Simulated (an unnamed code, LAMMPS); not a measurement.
# Convergence of a linear-scaling basis for glassy 76SiO2-9BaO-7SrO-4Li2O-4ZrO2 (mol %) (128 atoms), part 2 of 3

Aim: test how closely localised support functions follow the reference on glassy 76SiO2-9BaO-7SrO-4Li2O-4ZrO2 (mol %) (128 atoms), and at what cost. A setting counts as converged where the r.m.s. difference of forces stays under 1 % of the r.m.s. force.

unnamed code; Kohn-Sham DFT, PBE, PAW (set soft_2), plane waves.

The cell: 34 Si, 4 Ba, 3 Sr, 4 Li, 2 Zr and 81 O. The quench rate of 100 K/ps is orders of magnitude faster than experiment. The network of bonds at the start is that of the classical potential that made the cell. Sampling is at Γ alone, for a cell whose shortest periodic width is 12 Å. Spin–orbit coupling is left out.

So far. Step 4 (Support functions low): Forces differ from the reference by 1.0 meV/Å r.m.s., 0.11 % of their size, well within a tolerance of 1 %; the energy by -4.8 meV/atom. It took 1.7 min and 13 cycles; the reference's time can't be set against it, since the two runs asked for unlike analyses.

## (5) Support functions medium

The cell is solved in localised support functions. Besides, the program derives a nominal cutoff of 464 eV for this run, against the reference's 420.

This step: Kohn-Sham DFT, PBE, PAW (set soft_2), localised support functions (medium) (unnamed code).

File input.yaml:

```yaml
crystal:
  lattice:
    - [12.09259, 0.0, 0.0]
    - [0.0, 12.09259, 0.0]
    - [0.0, 0.0, 12.09259]
  atoms:
    [... the 128 atom lines of step 3 ...]
kpoints:
  mp_grid: { grid: [1, 1, 1] }
hamiltonian:
  xc: pbe
scf:
  occupations: { method: fermi_dirac, width: 0.05 }
  eigensolver: { kind: { support_functions: { accuracy: medium } } }
  max_iter: 150
output:
  forces: true
  eigenvalues: true
```

Launch:

```
$ dft run input.yaml --threads 8 --pin off --max-ram 15872MiB --backend cpu --events-out ev --progress --plain --runs-dir out
```

Numbers of over 12 decimals in the logs are rounded to 6 here.

The program printed:

```text
[...]
Warning: basis.ecutwfc = 464 eV, auto-derived: no grid that the accuracy of the support functions lays serves the files at the lower one that their records recommend; a deck with other species or settings can derive another value
[...]
Crystal: 128 atoms, lattice volume = 1768.308 Å³
Basis set: ecut = 464 eV, 40243 PW (Γ), exchange–correlation on 180×180×180 points (8 copies of the dense FFT grid, shifted against one another)
Bands: 437, of which v1, the nominal top of the filled ones, is band 364 counted from 1 (363 counted from 0)
Symmetry: 1 space group operations
k-points: 1
[...]
SCF iter   1: F=—  HF=-111329.570052 eV  |F-HF|=—  |Δ(HF+E_count)|=         —  Δρ=1.03e-1  dr2=2.22e2  ethr=1.00e-1
[...]
SCF iter  14: F=—  HF=-111341.698210 eV  |F-HF|=—  |Δ(HF+E_count)|=   3.59e-3  Δρ=9.27e-6  dr2=3.14e-6  ethr=1.79e-9  κ⁻¹=7.4e-6(r=7)
SCF iter  15: F=-111341.698209 eV  HF=-111341.698210 eV  |F-HF|=3.26e-7  |Δ(HF+E_count)|=   5.78e-7  Δρ=3.86e-6  dr2=6.05e-7  ethr=4.31e-10
SCF 1 converged in 15 iterations: F = -111341.749326 eV  dr2 = 6.05e-7
[...]
SCF converged after 15 iterations
[...]
Free energy (F): -111341.749326 eV
[...]
Internal energy: -111341.749326 eV  (E = F + TS)
E sigma→0 (E₀):  -111341.749326 eV
Fermi energy:    6.538585 eV
[...]
Σ components = -111341.749326   (vs F -111341.749326, Δ=0.00e0)
--- Forces (eV/Å), atoms counted from 1 ---
  atom   1  Si    -0.05706968    -0.96468143     0.07344644
  atom   2  Si     0.42721547     0.37902777     0.00399716
  atom   3  Si    -0.23096479    -0.10660488    -0.17370530
  atom   4  Si    -0.05878679     1.58877239    -0.43248115
[...]
atom 128  O      0.39811198     0.14487600    -1.42168336
  max |Σ_I F_I| component: 5.12e-3 eV/Å
--- Band table (eV) ---
[...]
```

Run time: 1.9 min. Hardware: 8 threads of Arm Neoverse V1, shared host; peak memory 5.5 GiB; 14 min of CPU time.

Keys that differ from the reference: support_functions.accuracy = "medium" and scf.max_iter = 150.

Forces differ from the reference by 0.84 meV/Å r.m.s., 0.085 % of their size, well within a tolerance of 1 %; the energy by -4.8 meV/atom. It took 1.9 min and 15 cycles; the reference's time can't be set against it, since the two runs asked for unlike analyses.

## (6) Support functions medium, radius 3.12 Å

The radius confines each support function; a larger one gives more freedom and more work per atom.

input.yaml, the sections that differ from step 5:

```yaml
scf:
  occupations: { method: fermi_dirac, width: 0.05 }
  eigensolver: { kind: { support_functions: { accuracy: medium, radius: 3.12 } } }
  max_iter: 150
# crystal, kpoints, hamiltonian, output: as in step 5
```

The program printed:

```text
Warning: scf.eigensolver.kind.support_functions: disabling space-group detection — the functions' gradient is summed over unrotated k-points, so no spatial operation reduces the k-mesh or symmetrises the density; time reversal is kept, so that k and −k are solved as one point where they differ and the mesh holds both, and exact exchange and, on two spinor components, a DFT+U term hold to it where the run has them: [...]
Warning: basis.ecutwfc = 464 eV, auto-derived: no grid that the accuracy of the support functions lays serves the files at the lower one that their records recommend; a deck with other species or settings can derive another value
settings of this run that can trade accuracy for cost: scf.eigensolver.kind.support_functions [...]
Engine: dft, aarch64-unknown-linux-gnu
Pseudopotentials: kind: paw
Pseudopotential: Si, paw, valence charge 4, recommended cutoff 420 eV (normal), Si.paw
Pseudopotential: Ba, paw, valence charge 10, recommended cutoff 420 eV (normal), Ba.paw
Pseudopotential: Sr, paw, valence charge 10, recommended cutoff 420 eV (normal), Sr.paw
Pseudopotential: Li, paw, valence charge 3, recommended cutoff 420 eV (normal), Li.paw
Pseudopotential: Zr, paw, valence charge 12, recommended cutoff 420 eV (normal), Zr.paw
Pseudopotential: O, paw, valence charge 6, recommended cutoff 420 eV (normal), O.paw
[... 5 lines on functional and potentials left out ...]
Error: SCF: the radius of support functions is under 3.49 Å, the least for these sites at the functions' level (scf.eigensolver.kind.support_functions.accuracy). Use scf.eigensolver.kind: auto, or type scf.eigensolver.kind.support_functions.radius at least as long, [...]
```

Wall time 7.2 s (8 threads); peak memory 0.56 GiB.

The program refuses radii under 3.49 Å for these atoms at this level.

## (7) Support functions medium, radius 3.55 Å

The radius confines each support function; a larger one gives more freedom and more work per atom. Besides, the program derives a nominal cutoff of 464 eV for this run, against the reference's 420.

input.yaml, the sections that differ from step 6:

```yaml
scf:
  occupations: { method: fermi_dirac, width: 0.05 }
  eigensolver: { kind: { support_functions: { accuracy: medium, radius: 3.55 } } }
  max_iter: 150
# crystal, kpoints, hamiltonian, output: as in step 6
```

The program printed:

```text
[...]
Crystal: 128 atoms, lattice volume = 1768.308 Å³
Basis set: ecut = 464 eV, 40243 PW (Γ), exchange–correlation on 180×180×180 points (8 copies of the dense FFT grid, shifted against one another)
Bands: 437, of which v1, the nominal top of the filled ones, is band 364 counted from 1 (363 counted from 0)
Symmetry: 1 space group operations
k-points: 1
[...]
SCF iter   1: F=—  HF=-111328.798294 eV  |F-HF|=—  |Δ(HF+E_count)|=         —  Δρ=1.03e-1  dr2=2.22e2  ethr=1.00e-1
[...]
SCF iter  13: F=—  HF=-111341.686783 eV  |F-HF|=—  |Δ(HF+E_count)|=   3.87e-3  Δρ=1.57e-5  dr2=8.21e-6  ethr=4.89e-9  κ⁻¹=3.4e-6(r=7)
SCF iter  14: F=-111341.690110 eV  HF=-111341.690111 eV  |F-HF|=1.02e-6  |Δ(HF+E_count)|=   3.33e-3  Δρ=7.71e-6  dr2=2.19e-6  ethr=1.13e-9
SCF 1 converged in 14 iterations: F = -111341.749737 eV  dr2 = 2.19e-6
[...]
SCF converged after 14 iterations
[...]
Free energy (F): -111341.749737 eV
[...]
Internal energy: -111341.749737 eV  (E = F + TS)
E sigma→0 (E₀):  -111341.749737 eV
Fermi energy:    6.538958 eV
[...]
Σ components = -111341.749737   (vs F -111341.749737, Δ=0.00e0)
--- Forces (eV/Å), atoms counted from 1 ---
  atom   1  Si    -0.05726536    -0.96472375     0.07302738
  atom   2  Si     0.42761067     0.37916884     0.00463221
  atom   3  Si    -0.22982666    -0.10600794    -0.17439855
  atom   4  Si    -0.05963614     1.58902063    -0.43183538
[...]
atom 128  O      0.39787067     0.14426959    -1.42170424
  max |Σ_I F_I| component: 4.62e-3 eV/Å
--- Band table (eV) ---
[...]
```

It took 1.8 min on 8 threads; peak memory 5.3 GiB; 14 min of CPU time.

Keys that differ from the reference: support_functions.accuracy = "medium", support_functions.radius = 3.55 and scf.max_iter = 150.

Forces differ from the reference by 0.82 meV/Å r.m.s., 0.083 % of their size, well within a tolerance of 1 %; the energy by -4.8 meV/atom. It took 1.8 min and 14 cycles; the reference's time can't be set against it, since the two runs asked for unlike analyses.

## (8) Support functions medium, radius 3.81 Å

The radius confines each support function; a larger one gives more freedom and more work per atom. Besides, the program derives a nominal cutoff of 464 eV for this run, against the reference's 420.

input.yaml, the sections that differ from step 7:

```yaml
scf:
  occupations: { method: fermi_dirac, width: 0.05 }
  eigensolver: { kind: { support_functions: { accuracy: medium, radius: 3.81 } } }
  max_iter: 150
# crystal, kpoints, hamiltonian, output: as in step 7
```

The program printed:

```text
[...]
Crystal: 128 atoms, lattice volume = 1768.308 Å³
Basis set: ecut = 464 eV, 40243 PW (Γ), exchange–correlation on 180×180×180 points (8 copies of the dense FFT grid, shifted against one another)
Bands: 437, of which v1, the nominal top of the filled ones, is band 364 counted from 1 (363 counted from 0)
Symmetry: 1 space group operations
k-points: 1
[...]
SCF iter   1: F=—  HF=-111330.223788 eV  |F-HF|=—  |Δ(HF+E_count)|=         —  Δρ=1.03e-1  dr2=2.22e2  ethr=1.00e-1
[...]
SCF iter  13: F=—  HF=-111341.709309 eV  |F-HF|=—  |Δ(HF+E_count)|=   3.33e-3  Δρ=1.70e-5  dr2=9.10e-6  ethr=4.90e-9  κ⁻¹=1.4e-5(r=7)
SCF iter  14: F=-111341.712030 eV  HF=-111341.712031 eV  |F-HF|=9.35e-7  |Δ(HF+E_count)|=   2.72e-3  Δρ=7.44e-6  dr2=2.20e-6  ethr=1.25e-9
SCF 1 converged in 14 iterations: F = -111341.749471 eV  dr2 = 2.20e-6
[...]
SCF converged after 14 iterations
[...]
Free energy (F): -111341.749471 eV
[...]
Internal energy: -111341.749471 eV  (E = F + TS)
E sigma→0 (E₀):  -111341.749471 eV
Fermi energy:    6.538408 eV
[...]
Σ components = -111341.749471   (vs F -111341.749471, Δ=0.00e0)
--- Forces (eV/Å), atoms counted from 1 ---
  atom   1  Si    -0.05665738    -0.96450373     0.07354791
  atom   2  Si     0.42781401     0.37939753     0.00483035
  atom   3  Si    -0.23113417    -0.10664305    -0.17321099
  atom   4  Si    -0.05710586     1.58824540    -0.43256401
[...]
atom 128  O      0.39755252     0.14497782    -1.42191077
  max |Σ_I F_I| component: 5.18e-3 eV/Å
--- Band table (eV) ---
[...]
```

Run time: 2.1 min. Hardware: 8 threads; peak memory 5.7 GiB; 16 min of CPU time.

Keys that differ from the reference: support_functions.accuracy = "medium", support_functions.radius = 3.81 and scf.max_iter = 150.

Forces differ from the reference by 0.82 meV/Å r.m.s., 0.083 % of their size, well within a tolerance of 1 %; the energy by -4.8 meV/atom. It took 2.1 min and 14 cycles; the reference's time can't be set against it, since the two runs asked for unlike analyses.

## (9) Changed: scf.mixing.preconditioner = "kerker"

Changed here: scf.mixing.preconditioner = "kerker".

This step: Kohn-Sham DFT, PBE, PAW (set soft_2), plane waves (unnamed code).

input.yaml, the sections that differ from step 8:

```yaml
scf:
  occupations: { method: fermi_dirac, width: 0.05 }
  mixing: { preconditioner: kerker }
output:
  forces: true
  stress: true
  populations: true
  dos:
    method: { smearing: { sigma: 0.1 } }
    de: 0.1
    projected: { site_lists: { Ba: [Ba], Li: [Li], O: [O], Si: [Si], Sr: [Sr] } }
  eigenvalues: true
# crystal, kpoints, hamiltonian: as in step 8
```

The program printed:

```text
[...]
Crystal: 128 atoms, lattice volume = 1768.308 Å³
Basis set: ecut = 420 eV, 34505 PW (Γ), exchange–correlation on 162×162×162 points (8 copies of the dense FFT grid, shifted against one another)
Bands: 492, of which v1, the nominal top of the filled ones, is band 364 counted from 1 (363 counted from 0)
Symmetry: 1 space group operations
[...]
k-points: 1
[...]
SCF iter   1: F=—  HF=-111341.134275 eV  |F-HF|=—  |Δ(HF+E_count)|=         —  Δρ=2.34e-3  dr2=1.46e-1  ethr=1.77e-3  ⟨swp⟩=7.0  Hψ=2541  notcnv=0  defer=99
SCF iter   2: F=—  HF=-111341.141837 eV  |F-HF|=—  |Δ(HF+E_count)|=   7.56e-3  Δρ=1.20e-3  dr2=7.44e-2  ethr=2.00e-5  ⟨swp⟩=2.0  Hψ=930  notcnv=0  defer=100
[...]
SCF iter  20: F=—  HF=-111341.129450 eV  |F-HF|=—  |Δ(HF+E_count)|=   2.46e-8  Δρ=1.32e-6  dr2=1.14e-7  ethr=2.69e-11  ⟨swp⟩=2.0  Hψ=562  notcnv=0  defer=119
SCF iter  21: F=-111341.129450 eV  HF=-111341.129450 eV  |F-HF|=5.64e-8  |Δ(HF+E_count)|=   1.54e-8  Δρ=9.52e-7  dr2=6.93e-8  ethr=1.37e-11  ⟨swp⟩=17.0  Hψ=2837  notcnv=0
SCF 1 converged in 21 iterations: F = -111341.129450 eV  dr2 = 6.93e-8
[...]
SCF converged after 21 iterations
Free energy (F): -111341.129450 eV
[...]
Internal energy: -111341.129450 eV  (E = F + TS)
E sigma→0 (E₀):  -111341.129450 eV
Fermi energy:    6.538125 eV
[...]
Σ components = -111341.129450   (vs F -111341.129450, Δ=0.00e0)
--- Forces (eV/Å), atoms counted from 1 ---
  atom   1  Si    -0.05737611    -0.96583878     0.07279141
  atom   2  Si     0.42794295     0.37906555     0.00513277
  atom   3  Si    -0.23072962    -0.10720536    -0.17280251
  atom   4  Si    -0.05828902     1.58791763    -0.43182746
[...]
atom 128  O      0.39794126     0.14419568    -1.42147630
  max |Σ_I F_I| component: 1.44e-4 eV/Å
--- Stress (GPa, compression-positive) ---
        4.802692      -0.184199      -1.118140
       -0.184199       5.788898       1.989991
       -1.118138       1.989990       4.367868
  P = ⅓ Tr σ = 4.9865 GPa (49.865 kbar)
--- Band table (eV) ---
[...]
--- Löwdin populations: 128 sites ---
  site symbol       q [e]
     0     Si      2.3205
     1     Si      2.2212
     2     Si      2.3172
[...]
127      O      6.8031
  spilling = 0.012918 (of n_electrons = 728.000000)
```

It took 34 s on 8 threads; peak memory 2.7 GiB; 4.3 min of CPU time.

Forces differ from the reference by 0.038 meV/Å r.m.s., 0.0038 % of their size, well within a tolerance of 1 %.

## (10) The ladder side by side

Differences are against the plane-wave reference (Kohn-Sham DFT, PBE, PAW (set soft_2), plane waves), whose r.m.s. force component is 0.990 eV/Å. Energies are set beside the reference only for runs with its functional, potentials and electron count. Times are for 8 threads of Arm Neoverse V1, shared host. The reference's time includes the DOS, the stress and grids, which some other runs skip.

| run | Δ force, r.m.s. (meV/Å) | share of r.m.s. force (%) | Δ energy (meV/atom) | Δ pressure (GPa) | Δ gap (eV) | cycles | time | host memory (GiB) |
| --- | --- | --- | --- | --- | --- | --- | --- | --- |
| reference | - | - | - | - | - | 9 | 26 s | 2.8 |
| support functions low | 1.05 | 0.106 | -4.84 | - | -7.0e-4 | 13 | 1.7 min | 5.4 |
| support functions medium | 0.839 | 0.0847 | -4.84 | - | -5.0e-4 | 15 | 1.9 min | 5.5 |
| support functions medium, radius 3.55 Å | 0.818 | 0.0825 | -4.85 | - | -0.001 | 14 | 1.8 min | 5.3 |
| support functions medium, radius 3.81 Å | 0.822 | 0.083 | -4.84 | - | -3.0e-4 | 14 | 2.1 min | 5.7 |
| scf.mixing.preconditioner = "kerker" | 0.038 | 0.0038 | 0 | 0 | -1.0e-4 | 21 | 34 s | 2.7 |

## (11) The reference in detail

With the settings judged, the reference run is read for its physics.

Length of the force by element:

| element | coordination | atoms | mean length of the force (eV/Å) | spread | least | most |
| --- | --- | --- | --- | --- | --- | --- |
| Ba | all | 4 | 0.572 | 0.252 | 0.189 | 0.874 |
| Li | all | 4 | 0.784 | 0.219 | 0.482 | 1.07 |
| O | all | 81 | 1.67 | 0.715 | 0.437 | 3.74 |
| Si | all | 34 | 1.58 | 0.655 | 0.307 | 2.82 |
| Sr | all | 3 | 1.07 | 0.160 | 0.918 | 1.29 |
| Zr | all | 2 | 0.939 | 0.826 | 0.113 | 1.76 |

Intrinsic-atomic-orbital charges by element:

| element | coordination | atoms | mean charge (e) | spread | least | most |
| --- | --- | --- | --- | --- | --- | --- |
| Ba | all | 4 | 1.84 | 0.0157 | 1.83 | 1.87 |
| Li | all | 4 | 0.776 | 0.022 | 0.754 | 0.809 |
| O | all | 81 | -0.952 | 0.0937 | -1.19 | -0.850 |
| Si | all | 34 | 1.71 | 0.0494 | 1.60 | 1.79 |
| Sr | all | 3 | 1.81 | 0.0176 | 1.80 | 1.84 |
| Zr | all | 2 | 1.59 | 0.0139 | 1.57 | 1.60 |

Density of states as counts of states in windows of 1 eV (from the Fermi level), total and the larger projections:

| from (eV) | to (eV) | total | O p | Si p |
| --- | --- | --- | --- | --- |
| -10 | -9 | 31.1 | 23.2 | 5.1 |
| -9 | -8 | 32.5 | 25.1 | 6.2 |
| -8 | -7 | 25.2 | 19.7 | 2.8 |
| -7 | -6 | 73.9 | 61.9 | 5.6 |
| -6 | -5 | 82.3 | 73.5 | 3.3 |
| -5 | -4 | 84.1 | 77.7 | 2.2 |
| -4 | -3 | 70.6 | 66.5 | 1.4 |
| -3 | -2 | 38.9 | 37.0 | 0.7 |
| -2 | -1 | 4.4 | 4.2 | 0.1 |
| -1 | 1 | 0.0 | 0.0 | 0.0 |
| 1 | 2 | 2.2 | 0.1 | 0.1 |
| 2 | 3 | 23.9 | 2.0 | 1.8 |
| 3 | 4 | 33.9 | 2.0 | 4.7 |
| 4 | 5 | 47.0 | 2.7 | 8.9 |

Between -26 and -10 eV lie 247 more states.

The stored curve holds about 690 of the 728 electrons; the rest, give or take the few that broadening carries across the Fermi level, lie in deeper levels below its range.

Not all projections were asked for or kept, so they needn't add up to the total.

The levels nearest the highest filled one (over half full), pooled over k-points and spins:

| level less the highest filled one (eV) | occupation |
| --- | --- |
| -0.562 | 2 |
| -0.532 | 2 |
| -0.461 | 2 |
| -0.430 | 2 |
| -0.214 | 2 |
| 0 | 2 |
| 3.27 | 0 |
| 3.80 | 0 |
| 4.00 | 0 |
| 4.05 | 0 |
| 4.11 | 0 |
| 4.18 | 0 |

Electrostatic potential energy in the bc plane at fractional x = 0.227, with atoms of Si and Li and Zr and O within 0.2 Å of it. With pseudopotentials it is smooth inside the atoms' cores, unlike the true potential.

Values in eV, 13 rows by 16 columns, each cell a mean:
```
  8   7   7   9  10  11  11  11   9   7   8  10  10  10  10   9
  9   6   3   8  10   9   7   9  11  11  10  10  10  10  10   9
  8  -1 -15   1   7  -7 -29  -9   9  11  11  11  11  10   8   8
 -8  -5  -2   4   7  -8 -30 -11   9  11  11  11  10   4 -17 -12
 -3   5   9   9   8   7 -16 -29   4   3   6  10   9  -2 -36 -30
  9  11  11   8   7   8   5  -2 -16 -36 -18   6  10   4 -27  -9
 11  11  11 -12  -7   9   9   7 -16 -35 -17   6   8  -1 -22  -2
 10  11  11   9   2  -9   6   4   2   4   7   8   5 -12  -9   7
 10  11  11  10   1 -12   6   9  10  11  11  11   9   0 -31  -6
 10  10  10  10   8   8  10  11  11  11  11  11  11   8  -8   3
  9   9  -5 -11 -15 -11   8  10  10  10  11  11  11  11  10  10
  9   8  -2  -8 -27 -22   3   8   6  -3   8  11  10  10  10  10
  8   6   6   7   5   6   8   9   0 -32  -2  10  10  10  10  10
```
Columns run along b (12.1 Å; values clipped at the 3rd and 97th percentile), rows up along c (12.1 Å). Atoms in or near the plane, at fractional coordinates: Si at (0.40, 0.76), Si at (0.92, 0.66), Li at (0.33, 0.37), Zr at (0.59, 0.53), O at (0.44, 0.64), O at (0.91, 0.53), O at (0.59, 0.04), O at (0.91, 0.32).

Valence density in the bc plane at fractional x = 0.227, with atoms of Si and Li and Zr and O within 0.2 Å of it. It is the smooth field of the valence electrons, not physical close to the nuclei.

Ten steps, logarithmic in the rise over the least value, from '0' (0.0 e/Å³) to '9' (6.5 e/Å³), each cell a mean:
```
0000000000001100013444210000000000
0001121000000100001111000000000000
0013443210012221100000000000000000
0124665311123433211000000000000000
1234554333334443321000000000000000
3444433344443223321000000001122222
6775422334433455421112211001233334
6775311122224688742123321011232235
4553210011124799853233321001233334
2211001121113578755676421001246654
2100013454311234357888631111369985
2000125787421111247888633322479985
1000125786421112345776445543356653
0000013444342124554322234543334321
1000001112897235664211123333345542
1000000001786223443100000112468974
2000000001232211111000000001479985
1000011112333211000000000001246753
0001244433344310000000000000012221
0002478754333311000000000000000000
0012578764234432112222100000000000
0001355543345543234675310000000000
0000122222345543246998520000000000
0000000111123321136887420000000000
```
Columns run along b (12.1 Å), rows up along c (12.1 Å). Atoms in or near the plane, at fractional coordinates: Si at (0.40, 0.76), Si at (0.92, 0.66), Li at (0.33, 0.37), Zr at (0.59, 0.53), O at (0.44, 0.64), O at (0.91, 0.53), O at (0.59, 0.04), O at (0.91, 0.32).

Mean intrinsic-atomic-orbital charges: Ba +1.84, Li +0.78, O -0.95, Si +1.71, Sr +1.81, Zr +1.59 e.

(Continued in part 3 of 3.)

[Logs are printed without paths, hosts, clocks, repeated set-up lines and the standing remarks that a program may print on its own settings, such as how far it seeks lower states.]

[Hosts, paths, dates, database ids (printed as entryN), source tags and the programs' standing remarks are cut or masked in the printed files.]
